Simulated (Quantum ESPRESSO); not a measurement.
# NaMgF3 (Neighborite): modes at Γ and the response to a field, part 2 of 3

Aim: the zone-centre modes of NaMgF3 (Neighborite).

Quantum ESPRESSO 7.5; DFT LDA, scalar-relativistic, plane waves, PseudoDojo norm-conserving pseudopotentials.

So far. Step 2 (A probe with smearing): A gap of 5.9 eV opens on this mesh, so the crystal is taken as an insulator; the start stands at -2.9 GPa. Step 4 (Self-consistent run for the response): The cell stands at -0.013 GPa, close enough for phonons. The relaxed cell has a = 3.830 Å (conventional setting).

The database entry behind the starting cell lists a temperature of 1273 K, so it need not match the best structure at ambient conditions.

**5. Linear response at Γ**

At q = 0 one unit cell holds all displacements; symmetry groups them into irreducible representations that are solved one by one. The response to a field gives ε∞ and the Born charges, which polar modes need.

Input file ph.in:

```
phonons
&inputph
   prefix = 'x'
   outdir = './tmp'
   fildyn = 'g.dyn'
   tr2_ph = 1.0d-18
   epsil = .true.
/
0.000000000000 0.000000000000 0.000000000000
```

The run is started by

```bash
$ OMP_NUM_THREADS=1 mpirun -n 4 ph.x -nk 4 -in ph.in > ph.out
```

What it wrote:

```text
[banners, grids, parts of the stress and lines that vanish by symmetry left out]
[banner, memory and clock lines left out]
Program PHONON v.7.5

     ./tmp/x.save/

     IMPORTANT: XC functional enforced from input :
     Exchange-correlation= PW
                           (   1   4   0   0   0   0   0)
     Any further DFT definition will be discarded
     Please, verify this is what you really want

     G-vector sticks info

     Reading collected, re-writing distributed wavefunctions in ./tmp/

     Number and degeneracy of irreps per q-point
       N         xq(1)         xq(2)         xq(3)   N irreps
       1   0.000000000   0.000000000   0.000000000       5
        3   3   3   3   3

     Calculation of q =    0.0000000   0.0000000   0.0000000

     phonons

     bravais-lattice index     =            0
     lattice parameter (alat)  =       7.2371  a.u.
     unit-cell volume          =     379.0404 (a.u.)^3
     number of atoms/cell      =            5
     number of atomic types    =            3
     kinetic-energy cut-off    =      97.0000  Ry
     charge density cut-off    =     388.0000  Ry
     convergence threshold     =      1.0E-18
     beta                      =       0.7000
     number of iterations used =            4
     Exchange-correlation= PW
                           (   1   4   0   0   0   0   0)

     celldm(1)=    7.23705  celldm(2)=    0.00000  celldm(3)=    0.00000
     celldm(4)=    0.00000  celldm(5)=    0.00000  celldm(6)=    0.00000

     crystal axes: (cart. coord. in units of alat)
               a(1) = (  1.0000  0.0000  0.0000 )
               a(2) = (  0.0000  1.0000  0.0000 )
               a(3) = (  0.0000  0.0000  1.0000 )

     reciprocal axes: (cart. coord. in units 2 pi/alat)
               b(1) = (  1.0000  0.0000  0.0000 )
               b(2) = (  0.0000  1.0000  0.0000 )
               b(3) = (  0.0000  0.0000  1.0000 )

     Atoms inside the unit cell:

     Cartesian axes

     site n.  atom      mass           positions (alat units)
        1  Na     22.9898   tau(    1) = (    0.00000    0.00000    0.00000  )
        2  Mg     24.3050   tau(    2) = (    0.50000    0.50000    0.50000  )
        3  F      18.9984   tau(    3) = (    0.50000    0.50000    0.00000  )
        4  F      18.9984   tau(    4) = (    0.00000    0.50000    0.50000  )
        5  F      18.9984   tau(    5) = (    0.50000    0.00000    0.50000  )

     Computing dynamical matrix for
                    q = (   0.0000000   0.0000000   0.0000000 )

     49 Sym.Ops. (with q -> -q+G )

     G cutoff =  514.7492  (  48885 G-vectors)     FFT grid: ( 45, 45, 45)
     number of k points=    35
                       cart. coord. in units 2pi/alat
        k(    1) = (   0.0000000   0.0000000   0.0000000), wk =   0.0039062
        k(    2) = (   0.0000000   0.0000000   0.1250000), wk =   0.0234375
        k(    3) = (   0.0000000   0.0000000   0.2500000), wk =   0.0234375
        [... further k-points left out ...]

     PseudoPot. # 1 for Na read from file:
     ./pseudo/Na.upf
     Pseudo is Norm-conserving, Zval =  9.0

     PseudoPot. # 2 for Mg read from file:
     ./pseudo/Mg.upf
     Pseudo is Norm-conserving, Zval = 10.0

     PseudoPot. # 3 for F  read from file:
     ./pseudo/F.upf
     Pseudo is Norm-conserving + core correction, Zval =  7.0

     Mode symmetry, O_h (m-3m)  point group:

     Electric field:
     Dielectric constant
     Born effective charges as d Force / d E

     Atomic displacements:
     There are    5 irreducible representations

     Representation     1      3 modes -  To be done

     Representation     2      3 modes -  To be done

     Representation     3      3 modes -  To be done

     Representation     4      3 modes -  To be done

     Representation     5      3 modes -  To be done

     Alpha used in Ewald sum =   2.8000

     Electric Fields Calculation

      iter #   1   av.it.:   6.3
      thresh= 1.000E-02 alpha_mix =  0.700 |ddv_scf|^2 =  9.516E-09

      [... iterations left out ...]
      iter #   7   av.it.:  13.0
      thresh= 4.133E-10 alpha_mix =  0.700 |ddv_scf|^2 =  3.789E-19

     End of electric fields calculation

          Dielectric constant in cartesian axis

          (       1.984515157       0.000000000       0.000000000 )
          (       0.000000000       1.984515157       0.000000000 )
          (       0.000000000       0.000000000       1.984515157 )

          Effective charges (d Force / dE) in cartesian axis without acoustic sum rule applied (asr)

           atom    1  Na    Mean Z*:        1.13949
      Ex  (        1.13949        0.00000        0.00000 )
      Ey  (        0.00000        1.13949        0.00000 )
      Ez  (        0.00000        0.00000        1.13949 )
           atom    2  Mg    Mean Z*:        1.90039
      Ex  (        1.90039        0.00000        0.00000 )
      Ey  (        0.00000        1.90039        0.00000 )
      Ez  (        0.00000        0.00000        1.90039 )
           atom    3  F     Mean Z*:       -1.01313
      Ex  (       -0.88879        0.00000        0.00000 )
      Ey  (        0.00000       -0.88879        0.00000 )
      Ez  (        0.00000        0.00000       -1.26183 )
           atom    4  F     Mean Z*:       -1.01313
      Ex  (       -1.26183        0.00000        0.00000 )
      Ey  (        0.00000       -0.88879        0.00000 )
      Ez  (        0.00000        0.00000       -0.88879 )
           atom    5  F     Mean Z*:       -1.01313
      Ex  (       -0.88879        0.00000        0.00000 )
      Ey  (        0.00000       -1.26183        0.00000 )
      Ez  (        0.00000        0.00000       -0.88879 )

          Effective charges Sum: Mean:        0.00048
              0.00048        0.00000        0.00000
              0.00000        0.00048        0.00000
              0.00000        0.00000        0.00048

          Effective charges (d Force / dE) in cartesian axis with asr applied:
           atom    1  Na    Mean Z*:        1.13940
      E*x (        1.13940        0.00000        0.00000 )
      E*y (        0.00000        1.13940        0.00000 )
      E*z (        0.00000        0.00000        1.13940 )
           atom    2  Mg    Mean Z*:        1.90030
      E*x (        1.90030        0.00000        0.00000 )
      E*y (        0.00000        1.90030        0.00000 )
      E*z (        0.00000        0.00000        1.90030 )
           atom    3  F     Mean Z*:       -1.01323
      E*x (       -0.88888        0.00000        0.00000 )
      E*y (        0.00000       -0.88888        0.00000 )
      E*z (        0.00000        0.00000       -1.26193 )
           atom    4  F     Mean Z*:       -1.01323
      E*x (       -1.26193        0.00000        0.00000 )
      E*y (        0.00000       -0.88888        0.00000 )
      E*z (        0.00000        0.00000       -0.88888 )
           atom    5  F     Mean Z*:       -1.01323
      E*x (       -0.88888        0.00000        0.00000 )
      E*y (        0.00000       -1.26193        0.00000 )
      E*z (        0.00000        0.00000       -0.88888 )

     Representation #   1 modes #   1   2   3

     Self-consistent Calculation

      iter #   1   av.it.:   6.7
      thresh= 1.000E-02 alpha_mix =  0.700 |ddv_scf|^2 =  4.556E-07

      [... iterations left out ...]
      iter #   8   av.it.:  13.3
      thresh= 1.268E-10 alpha_mix =  0.700 |ddv_scf|^2 =  3.545E-20

     End of self-consistent calculation

     Convergence has been achieved

     Representation #   2 modes #   4   5   6

     Self-consistent Calculation

      iter #   1   av.it.:   6.8
      thresh= 1.000E-02 alpha_mix =  0.700 |ddv_scf|^2 =  1.325E-06

      [... iterations left out ...]
      iter #   8   av.it.:  12.8
      thresh= 2.748E-10 alpha_mix =  0.700 |ddv_scf|^2 =  1.369E-19

     End of self-consistent calculation

     Convergence has been achieved

     Representation #   3 modes #   7   8   9

     Self-consistent Calculation

      iter #   1   av.it.:   6.1
      thresh= 1.000E-02 alpha_mix =  0.700 |ddv_scf|^2 =  8.676E-07

      [... iterations left out ...]
      iter #   8   av.it.:  12.6
      thresh= 1.696E-10 alpha_mix =  0.700 |ddv_scf|^2 =  3.111E-20

     End of self-consistent calculation

     Convergence has been achieved

     Representation #   4 modes #  10  11  12

     Self-consistent Calculation

      iter #   1   av.it.:   7.0
      thresh= 1.000E-02 alpha_mix =  0.700 |ddv_scf|^2 =  9.936E-07

      [... iterations left out ...]
      iter #   8   av.it.:  13.0
      thresh= 1.446E-10 alpha_mix =  0.700 |ddv_scf|^2 =  6.096E-20

     End of self-consistent calculation

     Convergence has been achieved

     Representation #   5 modes #  13  14  15

     Self-consistent Calculation

      iter #   1   av.it.:   6.3
      thresh= 1.000E-02 alpha_mix =  0.700 |ddv_scf|^2 =  3.697E-07

      [... iterations left out ...]
      iter #   7   av.it.:  12.1
      thresh= 1.952E-10 alpha_mix =  0.700 |ddv_scf|^2 =  5.410E-21

     End of self-consistent calculation

     Convergence has been achieved

     Number of q in the star =    1
     List of q in the star:
          1   0.000000000   0.000000000   0.000000000

          Dielectric constant in cartesian axis

          (       1.984515157       0.000000000       0.000000000 )
          (       0.000000000       1.984515157       0.000000000 )
          (       0.000000000       0.000000000       1.984515157 )

          Effective charges (d Force / dE) in cartesian axis without acoustic sum rule applied (asr)

           atom    1  Na    Mean Z*:        1.13949
      Ex  (        1.13949        0.00000        0.00000 )
      Ey  (        0.00000        1.13949        0.00000 )
      Ez  (        0.00000        0.00000        1.13949 )
           atom    2  Mg    Mean Z*:        1.90039
      Ex  (        1.90039        0.00000        0.00000 )
      Ey  (        0.00000        1.90039        0.00000 )
      Ez  (        0.00000        0.00000        1.90039 )
           atom    3  F     Mean Z*:       -1.01313
      Ex  (       -0.88879        0.00000        0.00000 )
      Ey  (        0.00000       -0.88879        0.00000 )
      Ez  (        0.00000        0.00000       -1.26183 )
           atom    4  F     Mean Z*:       -1.01313
      Ex  (       -1.26183        0.00000        0.00000 )
      Ey  (        0.00000       -0.88879        0.00000 )
      Ez  (        0.00000        0.00000       -0.88879 )
           atom    5  F     Mean Z*:       -1.01313
      Ex  (       -0.88879        0.00000        0.00000 )
      Ey  (        0.00000       -1.26183        0.00000 )
      Ez  (        0.00000        0.00000       -0.88879 )

          Effective charges Sum: Mean:        0.00048
              0.00048        0.00000        0.00000
              0.00000        0.00048        0.00000
              0.00000        0.00000        0.00048

          Effective charges (d Force / dE) in cartesian axis with asr applied:
           atom    1  Na    Mean Z*:        1.13940
      E*x (        1.13940        0.00000        0.00000 )
      E*y (        0.00000        1.13940        0.00000 )
      E*z (        0.00000        0.00000        1.13940 )
           atom    2  Mg    Mean Z*:        1.90030
      E*x (        1.90030        0.00000        0.00000 )
      E*y (        0.00000        1.90030        0.00000 )
      E*z (        0.00000        0.00000        1.90030 )
           atom    3  F     Mean Z*:       -1.01323
      E*x (       -0.88888        0.00000        0.00000 )
      E*y (        0.00000       -0.88888        0.00000 )
      E*z (        0.00000        0.00000       -1.26193 )
           atom    4  F     Mean Z*:       -1.01323
      E*x (       -1.26193        0.00000        0.00000 )
      E*y (        0.00000       -0.88888        0.00000 )
      E*z (        0.00000        0.00000       -0.88888 )
           atom    5  F     Mean Z*:       -1.01323
      E*x (       -0.88888        0.00000        0.00000 )
      E*y (        0.00000       -1.26193        0.00000 )
      E*z (        0.00000        0.00000       -0.88888 )

     Diagonalizing the dynamical matrix

     q = (    0.000000000   0.000000000   0.000000000 )

 **************************************************************************
     freq (    1) =      -1.871758 [THz] =     -62.435131 [cm-1]
     freq (    2) =      -1.871758 [THz] =     -62.435131 [cm-1]
     freq (    3) =      -1.871758 [THz] =     -62.435131 [cm-1]
     freq (    4) =       0.173794 [THz] =       5.797147 [cm-1]
     freq (    5) =       0.173794 [THz] =       5.797147 [cm-1]
     freq (    6) =       0.173794 [THz] =       5.797147 [cm-1]
     freq (    7) =       3.708917 [THz] =     123.716165 [cm-1]
     freq (    8) =       3.708917 [THz] =     123.716165 [cm-1]
     freq (    9) =       3.708917 [THz] =     123.716165 [cm-1]
     freq (   10) =       8.589288 [THz] =     286.507816 [cm-1]
     freq (   11) =       8.589288 [THz] =     286.507816 [cm-1]
     freq (   12) =       8.589288 [THz] =     286.507816 [cm-1]
     freq (   13) =      17.756306 [THz] =     592.286606 [cm-1]
     freq (   14) =      17.756306 [THz] =     592.286606 [cm-1]
     freq (   15) =      17.756306 [THz] =     592.286606 [cm-1]
 **************************************************************************

     Mode symmetry, O_h (m-3m)  point group:

     freq (   1-   3) =        -62.4  [cm-1]   --> T_1u G_15  G_4- I
     freq (   4-   6) =          5.8  [cm-1]   --> T_1u G_15  G_4- I
     freq (   7-   9) =        123.7  [cm-1]   --> T_2u G_25  G_5-
     freq (  10-  12) =        286.5  [cm-1]   --> T_1u G_15  G_4- I
     freq (  13-  15) =        592.3  [cm-1]   --> T_1u G_15  G_4- I
```

It took 18 min on 4 MPI ranks of Intel Xeon at 2.70GHz, shared host; 72 min of CPU time.

Read from the output:

```
miss of the charge sum rule                                       : 4.70e-4 e
largest acoustic frequency at the zone centre before the sum rule : 5.8 cm⁻¹
highest optical zone-centre mode (no LO-TO term)                  : 592.3 cm⁻¹
lowest optical zone-centre mode                                   : -62.44 cm⁻¹
mean high-frequency dielectric constant                           : 1.984
largest Born charge in size (third of the trace)                  : 1.900 e
```

Born charge (rows field, columns displacement), before the sum rule (e), principal values of the symmetric part by kind of site:

```csv
atom,atoms with these values,low,middle,high,mean
Na1,1,1.14,1.14,1.14,1.14
Mg2,1,1.90,1.90,1.90,1.90
F3,3,-1.26,-0.89,-0.89,-1.01
```

In full for Mg2:

```
1.90 0.00 0.00
0.00 1.90 0.00
0.00 0.00 1.90
```

High-frequency dielectric tensor:

```
1.98 0.00 0.00
0.00 1.98 0.00
0.00 0.00 1.98
```

The acoustic modes at Γ come out as far as 5.8 cm⁻¹ from zero, where they should vanish, a small numerical error; the Born charges miss their sum rule by 4.7e-4 e, which is good. The lowest optical mode is imaginary, 62i cm⁻¹, an instability at this level and on this k mesh.

**6. Modes with the sum rule**

A rigid shift of the crystal must cost nothing, but grids and finite bases break this; the acoustic sum rule is imposed before the matrix is diagonalised again. With Born charges the intensities follow; a static dielectric tensor has no meaning with imaginary modes.

Input file dynmat.in:

```
&input
   fildyn = 'g.dyn'
   asr = 'simple'
   fileig = 'dynmat.eig'
   lperm = .true.
/
```

The run is started by

```bash
$ dynmat.x -in dynmat.in > dynmat.out
```

What it wrote:

```text
[banner, memory and clock lines left out]
Program DYNMAT v.7.5

     Reading Dynamical Matrix from file g.dyn
     ...Force constants read
     ...epsilon and Z* read
     A direction for q was not specified:TO-LO splitting will be absent

     Polarizability (A^3 units)
     multiply by 0.752915 for Clausius-Mossotti correction
         4.400495    0.000000    0.000000
         0.000000    4.400495    0.000000
         0.000000    0.000000    4.400495

     IR activities are in (D/A)^2/amu units

# mode   [cm-1]    [THz]      IR
    1    -64.67   -1.9387    2.8255
    2    -64.67   -1.9387    2.8255
    3    -64.67   -1.9387    2.8255
    4     -0.00   -0.0000    0.0000
    5     -0.00   -0.0000    0.0000
    6     -0.00   -0.0000    0.0000
    7    123.74    3.7097    0.0000
    8    123.74    3.7097    0.0000
    9    123.74    3.7097    0.0000
   10    286.67    8.5941    1.5804
   11    286.67    8.5941    1.5804
   12    286.67    8.5941    1.5804
   13    592.36   17.7586    4.1775
   14    592.36   17.7586    4.1775
   15    592.36   17.7586    4.1775

Electronic dielectric permittivity tensor (relative, adimensional)
         1.984515    0.000000    0.000000
         0.000000    1.984515    0.000000
         0.000000    0.000000    1.984515

 ... with zone-center polar mode contributions
         3.166823    0.000000    0.000000
         0.000000    3.166823    0.000000
         0.000000    0.000000    3.166823

[end of the log left out, with the tail of the file of modes that dynmat.x writes under the same name]
```

Elapsed: 0.74 s, on 1 thread.

Numbers from this step:

```
highest optical zone-centre mode (no LO-TO term) : 592.4 cm⁻¹
lowest optical zone-centre mode                  : -64.67 cm⁻¹
```

Unit eigenvectors of the mass-weighted matrix after the sum rule; no LO-TO term. Modes at Γ, with each element's share of the kinetic energy (negative means imaginary):

```csv
mode,frequency (cm⁻¹),Na %,Mg %,F %
1,-64.7,73,1,26
2,-64.7,73,1,26
3,-64.7,73,1,26
4,0.0,22,23,55
5,0.0,22,23,55
6,0.0,22,23,55
7,123.7,0,0,100
8,123.7,0,0,100
9,123.7,0,0,100
10,286.7,5,42,53
11,286.7,5,42,53
12,286.7,5,42,53
13,592.4,0,34,66
14,592.4,0,34,66
15,592.4,0,34,66
```

Displacements in mode 1 (-64.7 cm⁻¹), the largest set to 1:
```
Na1  0.01 -0.01  1.00
Mg2  0.00  0.00 -0.10
F3   0.00  0.01 -0.17
F4   0.00  0.01 -0.45
F5   0.00  0.00 -0.45
```

Displacements in mode 13 (592.4 cm⁻¹), the largest set to 1:
```
Na1  0.00  0.00  0.00
Mg2  0.00  0.00 -0.64
F3   0.00  0.00  1.00
F4   0.00  0.00 -0.09
F5   0.00  0.00 -0.09
```

Degenerate modes summed, no LO-TO term; imaginary modes left out. Lines of the infrared spectrum (strongest = 100):

```csv
position (cm⁻¹),lines merged,"IR intensity, relative"
124,3,0.0
287,3,38
592,3,100
```

The rule also moves an optical mode by 2.2 cm⁻¹.

[end of part 2 of 3]

[Host names and launcher messages were left out of these logs when they were recorded.]

[Logs are printed without paths, hosts, clocks, repeated set-up lines and the standing remarks that a program may print on its own settings, such as how far it seeks lower states.]

[Hosts, paths, dates, database ids (printed as entryN), source tags and the programs' standing remarks are cut or masked in the printed files.]
